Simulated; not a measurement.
# NaCl (001) on SrMoO3(001): work function and capacitance, part 2 of 7

Wanted: Δφ, ε and EOT of NaCl (001) on SrMoO3(001).

Plane-wave DFT, PBE-D3(BJ), built-in PAW (the session's first sound run).

So far, work function, upper face (eV): step 2 (the bare metal) 2.96.

### Step 3. Film on the metal, relaxed, 17 atoms, units 1

System of this step: 1 unit of NaCl (001) on SrMoO3(001). The cell holds 17 atoms: 3 Sr, 9 O, 3 Mo, 1 Na and 1 Cl. Cell: a = 3.988 Å, b = 3.988 Å, c = 31.249 Å, α = 90.0°, β = 90.0°, γ = 90.0°. Regions: metal, 15 atoms (3 Sr, 9 O and 3 Mo); film, 2 atoms (1 Na and 1 Cl). Vacuum lies along c.

The structure is relaxed first, because levels and dipoles at a surface follow the positions of the outer atoms.

input.yaml reads:

```yaml
crystal:
  lattice:
    - [3.98808225, 0.0, 0.0]
    - [0.0, 3.98808225, 0.0]
    - [0.0, 0.0, 31.2489831199]
  atoms:
    - { symbol: Sr, position: [0.0, 0.0, 0.2880093719] }
    - { symbol: O, position: [0.5, 0.5, 0.2880093719] }
    - { symbol: Mo, position: [0.5, 0.5, 0.3513009234] }
    - { symbol: O, position: [0.0, 0.5, 0.3513009234] }
    - { symbol: O, position: [0.5, 0.0, 0.3513009234] }
    - { symbol: Sr, position: [0.0, 0.0, 0.4145924748] }
    - { symbol: O, position: [0.5, 0.5, 0.4145924748] }
    - { symbol: Mo, position: [0.5, 0.5, 0.4778840263] }
    - { symbol: O, position: [0.0, 0.5, 0.4778840263] }
    - { symbol: O, position: [0.5, 0.0, 0.4778840263] }
    - { symbol: Sr, position: [0.0, 0.0, 0.5411755778] }
    - { symbol: O, position: [0.5, 0.5, 0.5411755778] }
    - { symbol: Mo, position: [0.5, 0.5, 0.6044671293] }
    - { symbol: O, position: [0.0, 0.5, 0.6044671293] }
    - { symbol: O, position: [0.5, 0.0, 0.6044671293] }
    - { symbol: Na, position: [0.5, 0.5, 0.7119906281] }
    - { symbol: Cl, position: [0.0, 0.0, 0.7119906281] }
kpoints:
  mp_grid: { grid: [8, 8, 1] }
hamiltonian:
  xc: pbe
  dispersion: d3bj
scf:
  occupations: { method: fermi_dirac, width: 0.1 }
  convergence: { dr2_threshold: 1.0e-09 }
efield:
  axis: 3
  dipole_correction: true
  ramp_position: 0.97
  ramp_width: 0.06
relax:
  f_tol: 0.005
  max_steps: 90
  constraints: [{ sites: [0, 1, 2, 3, 4, 5, 6] }]
output:
  write_potential: true
  write_density: true
  volumetric_format: npy
```

Started as:

```
> dft run input.yaml --threads 4 --pin off --max-ram 8192MiB --backend cpu --events-out ev --progress --plain --runs-dir out
```

Numbers of over 12 decimals in the logs are rounded to 6 here.

The program printed:

```text
[...]
Crystal: 17 atoms, lattice volume = 497.009 Å³
Basis set: ecut = 420 eV, 9729 PW (Γ), exchange–correlation on 54×54×432 points (8 copies of the dense FFT grid, shifted against one another)
Bands: 88, of which v1, the nominal top of the filled ones, is band 71 counted from 1 (70 counted from 0)
Symmetry: 8 space group operations
[...]
k-points: 15 of 64
[...]
SCF iter   1: F=—  HF=-33191.514960 eV  |F-HF|=—  |Δ(HF+E_count)|=         —  Δρ=4.38e-3  dr2=1.06e0  ethr=1.77e-3  p=-0.163 e·Å  D=-5.93e-2 V/Å  ΔV_dip=1.85 eV  dr2_dipole=5.58e-1  V_vac-E_F(+/−)=3.77/1.91 eV  ⟨swp⟩=12.1  Hψ=7579  notcnv=0  defer=12
[...]
SCF iter  13: F=-33191.485640 eV  HF=-33191.485640 eV  |F-HF|=7.57e-10  |Δ(HF+E_count)|=   1.06e-9  Δρ=1.58e-7  dr2=6.16e-10  ethr=1.00e-12  p=-0.106 e·Å  D=-3.84e-2 V/Å  ΔV_dip=1.20 eV  dr2_dipole=3.07e-10  V_vac-E_F(+/−)=3.31/2.11 eV  ⟨swp⟩=8.7  Hψ=8375  notcnv=0
[...]
SCF 1 converged in 13 iterations: F = -33191.485640 eV  dr2 = 6.16e-10
[...]
relax step   1: F+E_penalty+E_count = -33191.48564026 eV  Δ(F+E_penalty+E_count) = +0.000e0 eV  max|allowed force component| = 1.958e0 eV/Å  Δτ_max = 0.0000 Å  (13 SCF iters, accepted)
[...]
SCF iter  13: F=-33191.595934 eV  HF=-33191.595934 eV  |F-HF|=3.78e-10  |Δ(HF+E_count)|=   1.14e-9  Δρ=1.81e-7  dr2=2.79e-10  ethr=1.00e-12  p=-0.089 e·Å  D=-3.26e-2 V/Å  ΔV_dip=1.02 eV  dr2_dipole=2.45e-13  V_vac-E_F(+/−)=3.11/2.09 eV  ⟨swp⟩=8.7  Hψ=7833  notcnv=0
[...]
SCF 2 converged in 13 iterations: F = -33191.595934 eV  dr2 = 2.79e-10
relax step   2: F+E_penalty+E_count = -33191.59593376 eV  Δ(F+E_penalty+E_count) = -1.103e-1 eV  max|allowed force component| = 4.132e-1 eV/Å  Δτ_max = 0.1950 Å  (13 SCF iters, accepted)
[...]
SCF iter  11: F=-33191.637016 eV  HF=-33191.637016 eV  |F-HF|=9.02e-10  |Δ(HF+E_count)|=  4.37e-11  Δρ=2.39e-7  dr2=7.46e-10  ethr=1.00e-12  p=-0.075 e·Å  D=-2.73e-2 V/Å  ΔV_dip=0.85 eV  dr2_dipole=4.09e-10  V_vac-E_F(+/−)=2.95/2.09 eV  ⟨swp⟩=9.1  Hψ=8474  notcnv=0
[...]
SCF 3 converged in 11 iterations: F = -33191.637016 eV  dr2 = 7.46e-10
relax step   3: F+E_penalty+E_count = -33191.63701614 eV  Δ(F+E_penalty+E_count) = -4.108e-2 eV  max|allowed force component| = 9.421e-2 eV/Å  Δτ_max = 0.1952 Å  (11 SCF iters, accepted)
[...]
relax step   4: F+E_penalty+E_count = -33191.64199905 eV  Δ(F+E_penalty+E_count) = -4.983e-3 eV  max|allowed force component| = 3.616e-2 eV/Å  Δτ_max = 0.1570 Å  (11 SCF iters, accepted)
[...]
relax step   5: F+E_penalty+E_count = -33191.64263120 eV  Δ(F+E_penalty+E_count) = -6.321e-4 eV  max|allowed force component| = 6.245e-3 eV/Å  Δτ_max = 0.0677 Å  (10 SCF iters, accepted)
SCF iter   1: F=—  HF=-33191.640554 eV  |F-HF|=—  |Δ(HF+E_count)|=         —  Δρ=1.78e-4  dr2=4.56e-4  ethr=3.84e-6  p=-0.080 e·Å  D=-2.90e-2 V/Å  ΔV_dip=0.91 eV  dr2_dipole=1.48e-5  V_vac-E_F(+/−)=3.00/2.09 eV  ⟨swp⟩=3.0  Hψ=2804  notcnv=0  defer=22
[...]
SCF iter   8: F=-33191.642670 eV  HF=-33191.642670 eV  |F-HF|=1.82e-10  |Δ(HF+E_count)|=  5.09e-11  Δρ=1.75e-7  dr2=3.78e-10  ethr=1.00e-12  p=-0.079 e·Å  D=-2.87e-2 V/Å  ΔV_dip=0.90 eV  dr2_dipole=1.36e-10  V_vac-E_F(+/−)=2.99/2.10 eV  ⟨swp⟩=8.2  Hψ=7786  notcnv=0
[...]
SCF 6 converged in 8 iterations: F = -33191.642670 eV  dr2 = 3.78e-10
relax step   6: F+E_penalty+E_count = -33191.64267019 eV  Δ(F+E_penalty+E_count) = -3.899e-5 eV  max|allowed force component| = 1.973e-3 eV/Å  Δτ_max = 0.0197 Å  (8 SCF iters, accepted)
NSCF: frozen V_eff on 15 k-points
[...]
SCF converged after 8 iterations
Free energy (F): -33191.642670 eV
[...]
Internal energy: -33191.471135 eV  (E = F + TS)
E sigma→0 (E₀):  -33191.556903 eV
Entropy (-TS):   -0.171535 eV (-10.090 meV/atom)
Fermi energy:    4.322325 eV
Dipole field:    D = -0.028644 V/Å  (p = -0.078676 e·Å, saw-weighted, corrected)
Work function:   Φ+ = 2.9911 eV   Φ− = 2.0958 eV
[...]
--- Forces (eV/Å), atoms counted from 1 ---
  atom   1  Sr    -0.00000000     0.00000000     0.88419671
  atom   2  O     -0.00000000     0.00000000    -0.97420028
  atom   3  Mo     0.00000000     0.00000000    -0.22776742
  atom   4  O      0.00000000     0.00000000    -0.02515948
  atom   5  O      0.00000000     0.00000000    -0.02515948
  atom   6  Sr     0.00000000     0.00000000     0.14661182
  atom   7  O      0.00000000     0.00000000     0.22191062
  atom   8  Mo    -0.00000000     0.00000000    -0.00197306
  atom   9  O      0.00000000     0.00000000     0.00112413
  atom  10  O      0.00000000     0.00000000     0.00112413
  atom  11  Sr     0.00000000     0.00000000    -0.00157630
  atom  12  O     -0.00000000     0.00000000     0.00103627
  atom  13  Mo     0.00000000     0.00000000    -0.00122972
  atom  14  O     -0.00000000     0.00000000     0.00041453
  atom  15  O     -0.00000000     0.00000000     0.00041453
  atom  16  Na    -0.00000000     0.00000000    -0.00050737
  atom  17  Cl    -0.00000000     0.00000000     0.00072454
  max |Σ_I F_I| component: 1.58e-5 eV/Å
--- Band table (eV; the first three rows and the last of 15) ---
  k-point 0: bands = [... 67 lower, 0.7849, 2.4340, 2.5454, 2.8113, 2.8113, 2.8570, 3.8621, 3.8621, ... 13 higher]
  k-point 1: bands = [... 67 lower, 0.7761, 2.8046, 2.9154, 2.9957, 3.1419, 3.3262, 3.8757, 3.9534, ... 13 higher]
  k-point 2: bands = [... 67 lower, 0.7949, 2.8584, 3.8246, 3.8286, 3.9224, 3.9696, 4.2285, 4.3710, ... 13 higher]
  k-point 14: bands = [... 67 lower, 1.5542, 5.1543, 5.1543, 5.5011, 5.5289, 5.5289, 5.8242, 5.9240, ... 13 higher]
--- Relaxed structure (6 steps of the walk, 6 accepted, 0 SCFs on fresh bases) ---
  F+E_penalty+E_count = -33191.64267019 eV   max|allowed force component| = 1.973e-3 eV/Å
  atoms:
    - { symbol: Sr, position: [0.0, 0.0, 0.288009] }
    - { symbol: O, position: [0.5, 0.5, 0.288009] }
    - { symbol: Mo, position: [0.5, 0.5, 0.351301] }
    - { symbol: O, position: [0.0, 0.5, 0.351301] }
    - { symbol: O, position: [0.5, 0.0, 0.351301] }
    - { symbol: Sr, position: [0.0, 0.0, 0.414592] }
    - { symbol: O, position: [0.5, 0.5, 0.414592] }
    - { symbol: Mo, position: [0.5, 0.5, 0.476919] }
    - { symbol: O, position: [0, 0.5, 0.477066] }
    - { symbol: O, position: [0.5, 0.0, 0.477066] }
    - { symbol: Sr, position: [0, 0.0, 0.545174] }
    - { symbol: O, position: [0.5, 0.5, 0.540212] }
    - { symbol: Mo, position: [0.5, 0.5, 0.601789] }
    - { symbol: O, position: [0, 0.5, 0.603612] }
    - { symbol: O, position: [0.5, 0.0, 0.603612] }
    - { symbol: Na, position: [0.5, 0.5, 0.728734] }
    - { symbol: Cl, position: [0, 0.0, 0.727534] }
```

Wall time 4.5 min (4 threads of Intel Xeon at 2.50GHz (Skylake/Cascade Lake), shared host); peak memory 1.5 GiB; 14 min of CPU time.

Relaxation path:

```
step  energy less that of the first step (eV)  largest force component (eV/Å)
   1                                   0.0000                          1.9577
   2                                  -0.1103                          0.4132
   3                                  -0.1514                          0.0942
   4                                  -0.1564                          0.0362
   5                                  -0.1570                          0.0062
   6                                  -0.1570                          0.0020
```

Forces are held to the 8 operations that the run works with; a distortion that breaks them can't arise in this run.

The atoms that moved most (Å):

```
atom     dx     dy      dz  length
Na16  0.000  0.000   0.523   0.523
Cl17  0.000  0.000   0.486   0.486
Sr11  0.000  0.000   0.125   0.125
Mo13  0.000  0.000  -0.084   0.084
 Mo8  0.000  0.000  -0.030   0.030
 O12  0.000  0.000  -0.030   0.030
 O15  0.000  0.000  -0.027   0.027
 O14  0.000  0.000  -0.027   0.027
```

This step gave:

* energy at zero smearing: -33191.5569 eV
* work function, upper face: 2.991 eV
* work function, lower face: 2.096 eV
* dipole along the normal: -0.07868 e·Å
* step between the vacuum levels: 0.8954 eV

Running mean over 3.956 and then 2.82 Å of the planar mean; the ramp of the sawtooth is left out. The electron's electrostatic potential energy less the Fermi level by z:

z (Å), electron's electrostatic potential energy less the Fermi level (eV) and a bar from the least value:
```
        4       2.01 ############################
        5       1.80 ###########################
        6       0.77 #########################
        7      -1.34 ####################
        8      -4.20 #############
        9      -7.02 #######
       10      -8.97 ##
       11      -9.84 
       12      -9.94 
       13      -9.92 
       14      -9.74 
       15      -9.65 #
       16      -9.68 #
       17      -9.63 #
       18      -8.48 ###
       19      -6.19 #########
       20      -3.64 ###############
       21      -1.96 ###################
       22      -1.23 ####################
       23      -0.90 #####################
       24      -0.02 #######################
       25       1.35 ##########################
       26       2.58 #############################
       27       2.97 ##############################
       28       2.98 ##############################
```

The relaxation took 6 steps and lowered the energy by 0.16 eV; the largest force on the free atoms ends at 0.0020 eV/Å.

The work function is now 2.99 eV, +0.03 eV from the bare metal.

### Step 4. Atoms held, 17 atoms, units 1, field 0.1 V/Å

A sawtooth potential applies the field, turning back in the middle of the vacuum. With the dipole correction the typed value is the field outside the slab. The induced dipole is small, so the SCF threshold is tight.

input.yaml reads:

```yaml
crystal:
  lattice:
    - [3.98808225, 0.0, 0.0]
    - [0.0, 3.98808225, 0.0]
    - [0.0, 0.0, 31.2489831199]
  atoms:
    - { symbol: Sr, position: [0.0, 0.0, 0.2880093719] }
    - { symbol: O, position: [0.5, 0.5, 0.2880093719] }
    - { symbol: Mo, position: [0.5, 0.5, 0.3513009234] }
    - { symbol: O, position: [0.0, 0.5, 0.3513009234] }
    - { symbol: O, position: [0.5, 0.0, 0.3513009234] }
    - { symbol: Sr, position: [0.0, 0.0, 0.4145924748] }
    - { symbol: O, position: [0.5, 0.5, 0.4145924748] }
    - { symbol: Mo, position: [0.5, 0.5, 0.4769194721] }
    - { symbol: O, position: [0.0, 0.5, 0.4770656344] }
    - { symbol: O, position: [0.5, 0.0, 0.4770656344] }
    - { symbol: Sr, position: [0.0, 0.0, 0.5451743345] }
    - { symbol: O, position: [0.5, 0.5, 0.5402118406] }
    - { symbol: Mo, position: [0.5, 0.5, 0.601789456] }
    - { symbol: O, position: [0.0, 0.5, 0.6036122546] }
    - { symbol: O, position: [0.5, 0.0, 0.6036122546] }
    - { symbol: Na, position: [0.5, 0.5, 0.7287338553] }
    - { symbol: Cl, position: [0.0, 0.0, 0.727534371] }
kpoints:
  mp_grid: { grid: [8, 8, 1] }
hamiltonian:
  xc: pbe
  dispersion: d3bj
scf:
  occupations: { method: fermi_dirac, width: 0.1 }
  convergence: { dr2_threshold: 1.0e-10 }
efield:
  axis: 3
  dipole_correction: true
  ramp_position: 0.97
  ramp_width: 0.06
  amplitude: 0.1
output:
  write_potential: true
  write_density: true
  volumetric_format: npy
```

The program printed:

```text
[...]
Crystal: 17 atoms, lattice volume = 497.009 Å³
Basis set: ecut = 420 eV, 9729 PW (Γ)
Bands: 88, of which v1, the nominal top of the filled ones, is band 71 counted from 1 (70 counted from 0)
Symmetry: 8 space group operations
[...]
k-points: 15 of 64
[...]
SCF iter   1: F=—  HF=-33214.174661 eV  |F-HF|=—  |Δ(HF+E_count)|=         —  Δρ=1.19e-1  dr2=9.82e1  ethr=3.10e-3  p=0.149 e·Å  D=5.43e-2 V/Å  ΔV_dip=-1.70 eV  dr2_dipole=3.71e0  V_vac-E_F(+/−)=5.68/4.51 eV  ⟨swp⟩=12.3  Hψ=7504  notcnv=0
[...]
SCF iter  38: F=-33191.641256 eV  HF=-33191.641256 eV  |F-HF|=2.69e-10  |Δ(HF+E_count)|=   3.41e-9  Δρ=1.38e-7  dr2=9.62e-11  ethr=1.00e-12  p=0.074 e·Å  D=2.70e-2 V/Å  ΔV_dip=-0.85 eV  dr2_dipole=7.85e-13  V_vac-E_F(+/−)=3.76/1.73 eV  ⟨swp⟩=19.4  Hψ=7657  notcnv=0
[...]
SCF 1 converged in 38 iterations: F = -33191.641256 eV  dr2 = 9.62e-11
[...]
SCF converged after 38 iterations
Free energy (F): -33191.641256 eV
[...]
Internal energy: -33191.469173 eV  (E = F + TS)
E sigma→0 (E₀):  -33191.555215 eV
Entropy (-TS):   -0.172083 eV (-10.123 meV/atom)
Fermi energy:    4.201037 eV
Dipole field:    D = 0.027048 V/Å  (p = 0.074292 e·Å, saw-weighted, corrected)
Work function:   not extracted (applied field tilts the vacuum); planar V_es + V_field profile in the machine report
[...]
--- Band table (eV; the first three rows and the last of 15) ---
  k-point 0: bands = [... 67 lower, 0.8239, 2.3139, 2.4255, 2.6930, 2.6930, 2.7369, 3.7442, 3.7442, ... 13 higher]
  k-point 1: bands = [... 67 lower, 0.8316, 2.6858, 2.7957, 2.8759, 3.0239, 3.2068, 3.7577, 3.8352, ... 13 higher]
  k-point 2: bands = [... 67 lower, 0.8504, 2.7398, 3.7045, 3.7098, 3.8048, 3.8508, 4.1096, 4.2531, ... 13 higher]
  k-point 14: bands = [... 67 lower, 1.4416, 5.0352, 5.0352, 5.4104, 5.4104, 5.4143, 5.7047, 5.8059, ... 13 higher]
```

Wall time 2.6 min (4 threads); peak memory 1.6 GiB; 9.4 min of CPU time.

Reading the cycles: dr2 is the Hartree energy of the density residual (eV), the measure of convergence; HF is the Harris–Foulkes estimate of the energy, which meets the free energy F at convergence.

This step gave:

| Property | Result |
| --- | --- |
| energy at zero smearing | -33191.5552 eV |
| dipole along the normal | 0.07429 e·Å |

The dipole is 0.0743 e·Å.

### Step 5. Atoms held, 17 atoms, units 1, field -0.1 V/Å

Changes to input.yaml since step 4:

```diff
@@ -36,3 +36,3 @@
   ramp_width: 0.06
-  amplitude: 0.1
+  amplitude: -0.1
 output:
```

The program printed:

```text
[...]
Crystal: 17 atoms, lattice volume = 497.009 Å³
Basis set: ecut = 420 eV, 9729 PW (Γ)
Bands: 88, of which v1, the nominal top of the filled ones, is band 71 counted from 1 (70 counted from 0)
Symmetry: 8 space group operations
[...]
k-points: 15 of 64
[...]
SCF iter   1: F=—  HF=-33214.206353 eV  |F-HF|=—  |Δ(HF+E_count)|=         —  Δρ=1.19e-1  dr2=9.86e1  ethr=3.10e-3  p=-0.149 e·Å  D=-5.43e-2 V/Å  ΔV_dip=1.70 eV  dr2_dipole=4.15e0  V_vac-E_F(+/−)=4.52/5.71 eV  ⟨swp⟩=12.1  Hψ=7463  notcnv=0
[...]
SCF iter  22: F=-33191.656910 eV  HF=-33191.656910 eV  |F-HF|=1.46e-11  |Δ(HF+E_count)|=  8.15e-10  Δρ=6.67e-8  dr2=5.24e-11  ethr=1.00e-12  p=-0.230 e·Å  D=-8.37e-2 V/Å  ΔV_dip=2.62 eV  dr2_dipole=5.11e-12  V_vac-E_F(+/−)=2.16/2.43 eV  ⟨swp⟩=19.1  Hψ=7278  notcnv=0
SCF 1 converged in 22 iterations: F = -33191.656910 eV  dr2 = 5.24e-11
[...]
SCF converged after 22 iterations
Free energy (F): -33191.656910 eV
[...]
Internal energy: -33191.486047 eV  (E = F + TS)
E sigma→0 (E₀):  -33191.571478 eV
Entropy (-TS):   -0.170862 eV (-10.051 meV/atom)
Fermi energy:    4.439088 eV
Dipole field:    D = -0.083731 V/Å  (p = -0.229980 e·Å, saw-weighted, corrected)
Work function:   not extracted (applied field tilts the vacuum); planar V_es + V_field profile in the machine report
[...]
--- Band table (eV; the first three rows and the last of 15) ---
  k-point 0: bands = [... 67 lower, 0.8929, 2.5496, 2.6607, 2.9250, 2.9250, 2.9727, 3.9752, 3.9752, ... 13 higher]
  k-point 1: bands = [... 67 lower, 0.7590, 2.9188, 3.0306, 3.1108, 3.2552, 3.4411, 3.9889, 4.0669, ... 13 higher]
  k-point 2: bands = [... 67 lower, 0.8759, 2.9724, 3.9401, 3.9428, 4.0353, 4.0838, 4.3430, 4.4843, ... 13 higher]
  k-point 14: bands = [... 67 lower, 1.6620, 5.2687, 5.2687, 5.5828, 5.6428, 5.6428, 5.9393, 6.0374, ... 13 higher]
```

Run time: 1.8 min. Hardware: 4 threads; peak memory 1.6 GiB; 6.6 min of CPU time.

This step gave:

| Item | Value |
| --- | --- |
| energy at zero smearing | -33191.5715 eV |
| dipole along the normal | -0.2300 e·Å |

The dipole is -0.230 e·Å.

[end of part 2 of 7]

[Logs are printed without paths, hosts, clocks, repeated set-up lines and the standing remarks that a program may print on its own settings, such as how far it seeks lower states.]

[Hosts, paths, dates, database ids (printed as entryN), source tags and the programs' standing remarks are cut or masked in the printed files.]

[Maps of the electrostatic potential energy from the program leave out the sawtooth potential of an applied field or a dipole correction, so their vacuum need not be flat; planar profiles and work functions include it.]
